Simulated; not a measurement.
## Sr on Mo(110): change of the work function

How does Sr on the longbridge site change the work function of Mo(110) as the layer fills?

Program: an electronic-structure code. Level of theory: plane-wave DFT, LDA, built-in PAW, in the first sound run; inputs show where later runs differ. Results are calculated unless marked as measured.

This is a report of a sequence of runs, with most program output left out.

### 1. Starting point

The cell holds 4 atoms: 4 Mo. Cell: a = 2.728 Å, b = 2.728 Å, c = 24.682 Å, α = 90.0°, β = 90.0°, γ = 70.5°. Vacuum lies along c.

### 2. The clean slab

The bare slab comes first, as the zero from which every change is counted. The two lowest layers are held at bulk places and the upper ones relax. The dipole correction removes the false field that a one-sided slab makes across the periodic vacuum, so each face gets a flat vacuum level of its own.

File input.yaml:

```yaml
crystal:
  lattice:
    - [2.2273863607, -1.575, 0.0]
    - [2.2273863607, 1.575, 0.0]
    - [0.0, 0.0, 24.6821590822]
  atoms:
    - { symbol: Mo, position: [0.0, 0.0, 0.3646358477] }
    - { symbol: Mo, position: [0.5, 0.5, 0.4548786159] }
    - { symbol: Mo, position: [0.0, 0.0, 0.5451213841] }
    - { symbol: Mo, position: [0.5, 0.5, 0.6353641523] }
kpoints:
  mp_grid: { grid: [12, 12, 1] }
hamiltonian:
  xc: lda
scf:
  occupations: { method: fermi_dirac, width: 0.1 }
  convergence: { dr2_threshold: 1.0e-08 }
efield:
  axis: 3
  dipole_correction: true
  ramp_position: 0.97
  ramp_width: 0.06
relax:
  f_tol: 0.02
  max_steps: 60
  constraints: [{ sites: [0, 1] }]
output:
  write_potential: true
  write_density: true
  volumetric_format: npy
```

On the command line:

```
> dft run input.yaml --threads 4 --pin off --max-ram 6144MiB --backend cpu --events-out ev --progress --plain --runs-dir out
```

Wall time 23 s (4 threads of Arm Neoverse V2, shared host); peak memory 0.55 GiB.

The steps of the relaxation:

```csv
step,energy less that of the first step (eV),largest force component (eV/Å)
1,0.0000,1.0676
2,-0.0818,0.6803
3,-0.0957,0.1706
4,-0.0989,0.0085
```

Forces are held to the 4 operations that the run works with; a distortion that breaks them can't arise in this run.

The atoms that moved most (Å):

```
atom     dx     dy      dz  length
 Mo4  0.000  0.000  -0.199   0.199
 Mo3  0.000  0.000  -0.046   0.046
```

Final coordinates:

```cif
data_structure
_symmetry_space_group_name_H-M 'P 1'
_symmetry_Int_Tables_number 1
_cell_length_a 2.7280
_cell_length_b 2.7280
_cell_length_c 24.6822
_cell_angle_alpha 90.000
_cell_angle_beta 90.000
_cell_angle_gamma 70.529
_cell_volume 173.18
loop_
_atom_site_label
_atom_site_type_symbol
_atom_site_fract_x
_atom_site_fract_y
_atom_site_fract_z
_atom_site_occupancy
Mo1 Mo 0.00000 0.00000 0.36464 1
Mo2 Mo 0.50000 0.50000 0.45488 1
Mo3 Mo 0.00000 0.00000 0.54324 1
Mo4 Mo 0.50000 0.50000 0.62729 1
```

This step gave:

```
energy at zero smearing        : -19368.5049 eV
work function, upper face      : 4.852 eV
work function, lower face      : 5.013 eV
dipole along the normal        : 0.006241 e·Å
step between the vacuum levels : -0.1610 eV
```

Running mean over 2.227 Å of the planar mean; the ramp of the sawtooth is left out. Table of electron's electrostatic potential energy less the Fermi level by z:

```
z (Å)  electron's electrostatic potential energy less the Fermi level (eV)
  3.5                                                                 5.01
  4.0                                                                 5.01
  4.5                                                                 5.01
  5.0                                                                 5.00
  5.5                                                                 4.97
  6.0                                                                 4.87
  6.5                                                                 4.55
  7.0                                                                 3.52
  7.5                                                                0.154
  8.0                                                                -5.75
  8.5                                                                -10.6
  9.0                                                                -12.2
  9.5                                                                -12.5
 10.0                                                                -12.5
 10.5                                                                -12.6
 11.0                                                                -12.7
 11.5                                                                -12.9
 12.0                                                                -13.2
 12.5                                                                -13.3
 13.0                                                                -13.1
 13.5                                                                -13.1
 14.0                                                                -14.0
 14.5                                                                -14.4
 15.0                                                                -13.6
 15.5                                                                -12.5
 16.0                                                                -10.6
 16.5                                                                -5.64
 17.0                                                                0.228
 17.5                                                                 3.43
 18.0                                                                 4.42
 18.5                                                                 4.72
 19.0                                                                 4.81
 19.5                                                                 4.84
 20.0                                                                 4.85
 20.5                                                                 4.85
 21.0                                                                 4.85
 21.5                                                                 4.85
```

The relaxation took 4 steps and lowered the energy by 0.099 eV; the largest force on the free atoms ends at 0.0085 eV/Å.

The work function of the upper face is 4.85 eV.

### 3. The covered slab, coverage 0.25 ML

System of this step: Sr/Mo(110). The cell holds 17 atoms: 16 Mo and 1 Sr. Its edges and angles: a = 5.456 Å, b = 5.456 Å, c = 27.792 Å, α = 90.0°, β = 90.0°, γ = 70.5°. Vacuum lies along c.

The clean slab as it ended is repeated in the plane and the adsorbate is set on one face; the cell's size fixes the coverage, and the k-mesh shrinks with it to keep the sampling density about even. Adsorbate and upper layers relax, since the dipole depends on the height.

File input.yaml:

```yaml
crystal:
  lattice:
    - [4.4547727214, -3.15, 0.0]
    - [4.4547727214, 3.15, 0.0]
    - [0.0, 0.0, 27.791716415]
  atoms:
    - { symbol: Mo, position: [0.0, 0.0, 0.3238375013] }
    - { symbol: Mo, position: [0.25, 0.25, 0.4039831939] }
    - { symbol: Mo, position: [0.0, 0.0, 0.4824593831] }
    - { symbol: Mo, position: [0.25, 0.25, 0.5571066486] }
    - { symbol: Mo, position: [0.0, 0.5, 0.3238375013] }
    - { symbol: Mo, position: [0.25, 0.75, 0.4039831939] }
    - { symbol: Mo, position: [0.0, 0.5, 0.4824593831] }
    - { symbol: Mo, position: [0.25, 0.75, 0.5571066486] }
    - { symbol: Mo, position: [0.5, 0.0, 0.3238375013] }
    - { symbol: Mo, position: [0.75, 0.25, 0.4039831939] }
    - { symbol: Mo, position: [0.5, 0.0, 0.4824593831] }
    - { symbol: Mo, position: [0.75, 0.25, 0.5571066486] }
    - { symbol: Mo, position: [0.5, 0.5, 0.3238375013] }
    - { symbol: Mo, position: [0.75, 0.75, 0.4039831939] }
    - { symbol: Mo, position: [0.5, 0.5, 0.4824593831] }
    - { symbol: Mo, position: [0.75, 0.75, 0.5571066486] }
    - { symbol: Sr, position: [0.0, 0.0, 0.6761624987] }
kpoints:
  mp_grid: { grid: [6, 6, 1] }
hamiltonian:
  xc: lda
scf:
  occupations: { method: fermi_dirac, width: 0.1 }
  convergence: { dr2_threshold: 1.0e-08 }
efield:
  axis: 3
  dipole_correction: true
  ramp_position: 0.97
  ramp_width: 0.06
relax:
  f_tol: 0.02
  max_steps: 60
  constraints: [{ sites: [0, 1, 4, 5, 8, 9, 12, 13] }]
output:
  bader: true
  dos: { projected: true, e_range: [-8, 4] }
  write_potential: true
  write_density: true
  volumetric_format: npy
  elf: true
```

The job ended after 5.6 min (4 threads; peak memory 2.9 GiB; 22 min of CPU time).

The steps of the relaxation:

| step | energy less that of the first step (eV) | largest force component (eV/Å) |
| --- | --- | --- |
| 1 | 0.0000 | 1.2695 |
| 2 | -0.2700 | 1.1818 |
| 3 | -0.4915 | 0.8249 |
| 4 | -0.6045 | 0.2286 |
| 5 | -0.6149 | 0.1009 |
| 6 | -0.6170 | 0.0236 |
| 7 | -0.6171 | 0.0081 |

The run keeps the 4 symmetry operations that it works with, so distortions that break them were not tested.

The atoms that moved most (Å):

| atom | dx | dy | dz | length |
| --- | --- | --- | --- | --- |
| Sr17 | 0.000 | 0.000 | -0.663 | 0.663 |
| Mo4 | -0.022 | 0.000 | 0.050 | 0.054 |
| Mo16 | 0.022 | 0.000 | 0.050 | 0.054 |
| Mo12 | 0.000 | 0.023 | -0.001 | 0.023 |
| Mo8 | 0.000 | -0.023 | -0.001 | 0.023 |
| Mo7 | 0.000 | 0.000 | -0.011 | 0.011 |
| Mo11 | 0.000 | 0.000 | -0.011 | 0.011 |
| Mo3 | 0.000 | 0.000 | -0.009 | 0.009 |

The relaxed structure:

```
Mo Sr
1.0
     4.45477   -3.15000    0.00000
     4.45477    3.15000    0.00000
     0.00000    0.00000   27.79172
Mo Sr
16 1
Direct
  0.00000 0.00000 0.32384
  0.25000 0.25000 0.40398
  0.00000 0.00000 0.48212
  0.24751 0.24751 0.55890
  0.00000 0.50000 0.32384
  0.25000 0.75000 0.40398
  0.00000 0.50000 0.48205
  0.25369 0.74631 0.55708
  0.50000 0.00000 0.32384
  0.75000 0.25000 0.40398
  0.50000 0.00000 0.48205
  0.74631 0.25369 0.55708
  0.50000 0.50000 0.32384
  0.75000 0.75000 0.40398
  0.50000 0.50000 0.48222
  0.75249 0.75249 0.55890
  0.00000 0.00000 0.65230
```

Numbers from this step:

| Quantity | Value |
| --- | --- |
| energy at zero smearing | -80919.5486 eV |
| work function, upper face | 2.289 eV |
| work function, lower face | 4.948 eV |
| dipole along the normal | 0.4125 e·Å |
| step between the vacuum levels | -2.660 eV |

Running mean over 2.227 Å of the planar mean; the ramp of the sawtooth is left out. The electron's electrostatic potential energy less the Fermi level by z:

z (Å), electron's electrostatic potential energy less the Fermi level (eV) and a bar from the least value:
```
        4        4.9 ##############################
        5        4.9 ##############################
        6        4.8 ##############################
        7        3.5 ############################
        8       -5.8 #############
        9      -12.3 ##
       10      -12.5 ##
       11      -12.7 #
       12      -13.3 
       13      -13.1 #
       14      -13.6 
       15      -13.3 #
       16      -10.9 ####
       17       -3.1 #################
       18       -2.3 ##################
       19       -1.5 ####################
       20        1.5 ########################
       21        2.1 #########################
       22        2.3 ##########################
       23        2.3 ##########################
       24        2.3 ##########################
```

The density of states has structure finer than the step of the table below, so its rows give means over 0.25 eV, whole bins alone (the curve runs from -8 to 1.29 eV). Peaks (eV: height): -3.760: 27.5, -3.220: 34.8, -3.040: 30.0, -2.770: 26.3, -2.500: 33.8, -2.290: 36.7, 1.020: 28.3.

Density of states against energy, zero at the Fermi level; means over each step:

```
energy (eV)  density of states (states/eV a cell)
      -7.00                                     0
      -6.75                                 0.444
      -6.50                                 0.883
      -6.25                                 0.943
      -6.00                                  1.03
      -5.75                                  1.12
      -5.50                                  2.18
      -5.25                                  3.76
      -5.00                                  13.2
      -4.75                                  15.2
      -4.50                                  17.1
      -4.25                                  15.9
      -4.00                                  17.2
      -3.75                                  25.3
      -3.50                                  18.3
      -3.25                                  21.9
      -3.00                                  23.7
      -2.75                                  20.6
      -2.50                                  20.8
      -2.25                                  22.8
      -2.00                                  19.2
      -1.75                                  23.0
      -1.50                                  22.9
      -1.25                                  19.6
      -1.00                                  16.5
      -0.75                                  12.1
      -0.50                                  15.3
      -0.25                                  13.7
       0.00                                  15.0
       0.25                                  18.6
       0.50                                  19.6
       0.75                                  22.0
       1.00                                  26.0
```

Projected DOS per atom over height of the atomic layer and energy from the Fermi level. Layers: Mo4 Mo4 Mo4 Mo4 Sr from below.

Values in states/eV, 22 rows by 5 columns, each cell a mean:
```
1.44 1.55 1.53 1.37 0.41
1.47 1.04 0.96 1.27 0.41
1.34 0.83 0.70 1.17 0.46
1.09 0.53 0.51 1.09 0.43
1.22 0.51 0.52 1.07 0.46
1.35 0.55 0.64 1.25 0.33
1.69 1.02 0.96 1.66 0.22
1.51 1.04 1.02 1.60 0.42
1.51 1.18 1.06 1.55 0.36
1.34 1.32 1.09 1.24 0.06
0.99 1.71 1.86 1.23 0.03
1.27 1.44 1.32 1.18 0.02
1.01 1.24 1.22 1.18 0.04
0.53 1.44 1.59 0.69 0.03
0.38 1.30 1.46 0.54 0.03
0.13 0.39 0.44 0.17 0.01
0.04 0.13 0.13 0.04 0.00
0.03 0.10 0.10 0.03 0.00
0.02 0.08 0.08 0.03 0.00
0.00 0.01 0.01 0.00 0.00
0.00 0.00 0.00 0.00 0.00
0.00 0.00 0.00 0.00 0.00
```
Columns: height of the atomic layer (Å) from 9 to 18.1 (not evenly spaced); rows upwards: energy from the Fermi level (eV) from -7.96 to 1.25.

ELF in the ca plane at fractional y = 0.000, with atoms of Mo and Sr within 0.2 Å of it. It is the smooth field of the valence electrons, not physical close to the nuclei.

Values, 8 rows by 16 columns, each cell a mean:
```
0.63 0.34 0.32 0.33 0.63 0.42 0.34 0.37 0.47 0.68 0.53 0.18 0.33 0.11 0.02 0.00
0.33 0.37 0.30 0.38 0.32 0.34 0.33 0.42 0.26 0.47 0.19 0.20 0.25 0.07 0.01 0.00
0.40 0.34 0.30 0.35 0.39 0.32 0.33 0.39 0.38 0.10 0.10 0.19 0.12 0.03 0.00 0.00
0.61 0.37 0.35 0.35 0.61 0.47 0.36 0.36 0.38 0.26 0.18 0.13 0.06 0.02 0.00 0.00
0.63 0.35 0.32 0.33 0.63 0.42 0.34 0.36 0.40 0.23 0.17 0.15 0.07 0.02 0.00 0.00
0.33 0.37 0.30 0.38 0.32 0.34 0.32 0.41 0.34 0.09 0.08 0.20 0.15 0.04 0.01 0.00
0.40 0.34 0.30 0.35 0.39 0.32 0.33 0.41 0.30 0.68 0.29 0.19 0.28 0.08 0.01 0.00
0.61 0.36 0.35 0.35 0.61 0.46 0.35 0.36 0.51 0.51 0.57 0.18 0.34 0.12 0.02 0.00
```
Columns run along c (16.0 Å, from fractional 0.32 to 0.89 of the cell), rows up along a (5.5 Å). Atoms in or near the plane, at fractional coordinates: Mo at (0.32, 0.00), Mo at (0.48, 0.00), Mo at (0.32, 0.50), Mo at (0.48, 0.50), Sr at (0.65, 0.00).

Valence density in the ca plane at fractional y = 0.000, with atoms of Mo and Sr within 0.2 Å of it. It is the smooth field of the valence electrons, not physical close to the nuclei.

Ten even steps from '0' (0.0 e/Å³) to '9' (6.5 e/Å³), each cell a mean:
```
98410000001599510000000133331000000000000000
44100000000244200000000012210000000000000000
11000000000011000000000000000000000000000000
00000000000000000000000000000000000000000000
11000000000011000000000000000000000000000000
54100000000244200000000000000000000000000000
98410000001699510000000000000000000000000000
99510000001799610000000000000000000000000000
76300000001477300000000000000000000000000000
22100000000122100000000000000000000000000000
00000000000000000000000000000000000000000000
00000000000000000000000000000000000000000000
22100000000122100000000011110000000000000000
77300000001477310000000023320000000000000000
99510000001799610000000133331000000000000000
```
Columns run along c (16.0 Å, from fractional 0.32 to 0.89 of the cell), rows up along a (5.5 Å). Atoms in or near the plane, at fractional coordinates: Mo at (0.32, 0.00), Mo at (0.48, 0.00), Mo at (0.32, 0.50), Mo at (0.48, 0.50), Sr at (0.65, 0.00).

Electrostatic potential energy in the ca plane at fractional y = 0.000, with atoms of Mo and Sr within 0.2 Å of it. With pseudopotentials it is smooth inside the atoms' cores, unlike the true potential.

Values in eV, 8 rows by 16 columns, each cell a mean:
```
-53  -2   4  -2 -52 -20   5   6 -14 -62  -8   6   7   8   8   8
 -5   5   2   4  -5   2   3   5   3  -6   2   7   8   8   8   8
-15   3   2   3 -15  -2   4   6   8   6   6   7   8   8   8   8
-63  -4   5  -4 -63 -26   5   7   8   8   8   8   8   8   8   8
-53  -2   4  -2 -53 -20   5   7   8   8   7   8   8   8   8   8
 -5   5   2   4  -5   2   3   5   7   4   6   7   8   8   8   8
-15   3   2   3 -15  -2   4   5   0 -18   0   6   8   8   8   8
-63  -4   5  -4 -62 -27   5   6 -20 -71 -12   6   7   8   8   8
```
Columns run along c (16.0 Å, from fractional 0.32 to 0.89 of the cell; values clipped at the 3rd and 97th percentile), rows up along a (5.5 Å). Atoms in or near the plane, at fractional coordinates: Mo at (0.32, 0.00), Mo at (0.48, 0.00), Mo at (0.32, 0.50), Mo at (0.48, 0.50), Sr at (0.65, 0.00).

The relaxation took 7 steps and lowered the energy by 0.62 eV; the largest force on the free atoms ends at 0.0081 eV/Å.

By hand: a sheet of dipoles makes a step −p/(ε₀A) in the electron's potential. With e/ε₀ = 180.95 V·Å, p = 0.4125 e·Å and A = 28.07 Å², that is −180.95 × (0.4125) / 28.07 = -2.660 eV, and the two vacuum levels of the run differ by -2.660 eV.

The covered face has 2.29 eV, -2.56 eV against the clean one; the bare back face has moved by -0.06 eV, a measure of how thin the slab is.

[end of part 1 of 3]

[Logs are printed without paths, hosts, clocks, repeated set-up lines and the standing remarks that a program may print on its own settings, such as how far it seeks lower states.]

[Hosts, paths, dates, database ids (printed as entryN), source tags and the programs' standing remarks are cut or masked in the printed files.]

[Maps of the electrostatic potential energy from the program leave out the sawtooth potential of an applied field or a dipole correction, so their vacuum need not be flat; planar profiles and work functions include it.]
